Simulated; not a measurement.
Two G0W0 runs on GeS (puckered layers in the stacking of the orthorhombic crystal).

The cell holds 8 atoms: 4 Ge and 4 S. Cell: a = 4.325 Å, b = 3.682 Å, c = 39.000 Å, α = 90.0°, β = 90.0°, γ = 90.0°. Regions: layer 1, 4 atoms (2 Ge and 2 S); layer 2, 4 atoms (2 Ge and 2 S). Vacuum lies along c.

```xyz
8
Lattice="4.3248 0.0000 0.0000 0.0000 3.6816 0.0000 0.0000 0.0000 39.0000" Properties=species:S:1:pos:R:3
Ge    0.5249    0.9204   15.5404
Ge    2.7042    2.7612   18.1521
S     2.1555    2.7612   15.7692
S     4.3304    0.9204   17.9024
Ge    3.7999    2.7612   23.4596
Ge    1.6206    0.9204   20.8479
S     2.1693    0.9204   23.2308
S    -0.0056    2.7612   21.0976
```

The structure was relaxed with PBE-D3(BJ). The runs that relaxed it are not among those shown. PAW set soft_2, made with PBE.

The first (start PBE, 6×6×1 mesh, 1203 empty bands, screening to 90 eV; 1 × NVIDIA H100 80GB HBM3 (shared by 6 runs) with 3 threads of AMD EPYC 7R13 (Zen 3), shared host) gave, on its mesh: starting gap 1.52 eV, G0W0 gap 2.24 eV, mean of 1 + 4πα/V (set by the cell height) 2.93, 3.1 min.

The second gave: starting gap 1.52 eV, G0W0 gap 2.11 eV, mean of 1 + 4πα/V (set by the cell height) 2.97, 64 s.

What was changed in the input? Choose among start, files, mesh, bands and cutoff, frequency model or another key.

Changed: empty bands from 1203 to 498 and screening cutoff (eV) from 90.0 to 50. The starting gap stayed, which rules out the functional and points to the GW step. Other changes could give like numbers; this is the one that was made.

Limits: not at the basis limit; coarse mesh for a sheet; no spin-orbit coupling.

[Paths, hosts, dates, memory and timing lines, banners, echoed tables and standing remarks are left out of the program output.]

[Logs are printed without paths, hosts, clocks, repeated set-up lines and the standing remarks that a program may print on its own settings, such as how far it seeks lower states.]

[Runs of the session that timed out or met a known fault of the program may be left out.]

[Cells called generated may have been cut or substituted from an entry of the Crystallography Open Database or the Materials Project.]

[Hosts, paths, dates, database ids (printed as entryN), source tags and the programs' standing remarks are cut or masked in the printed files.]
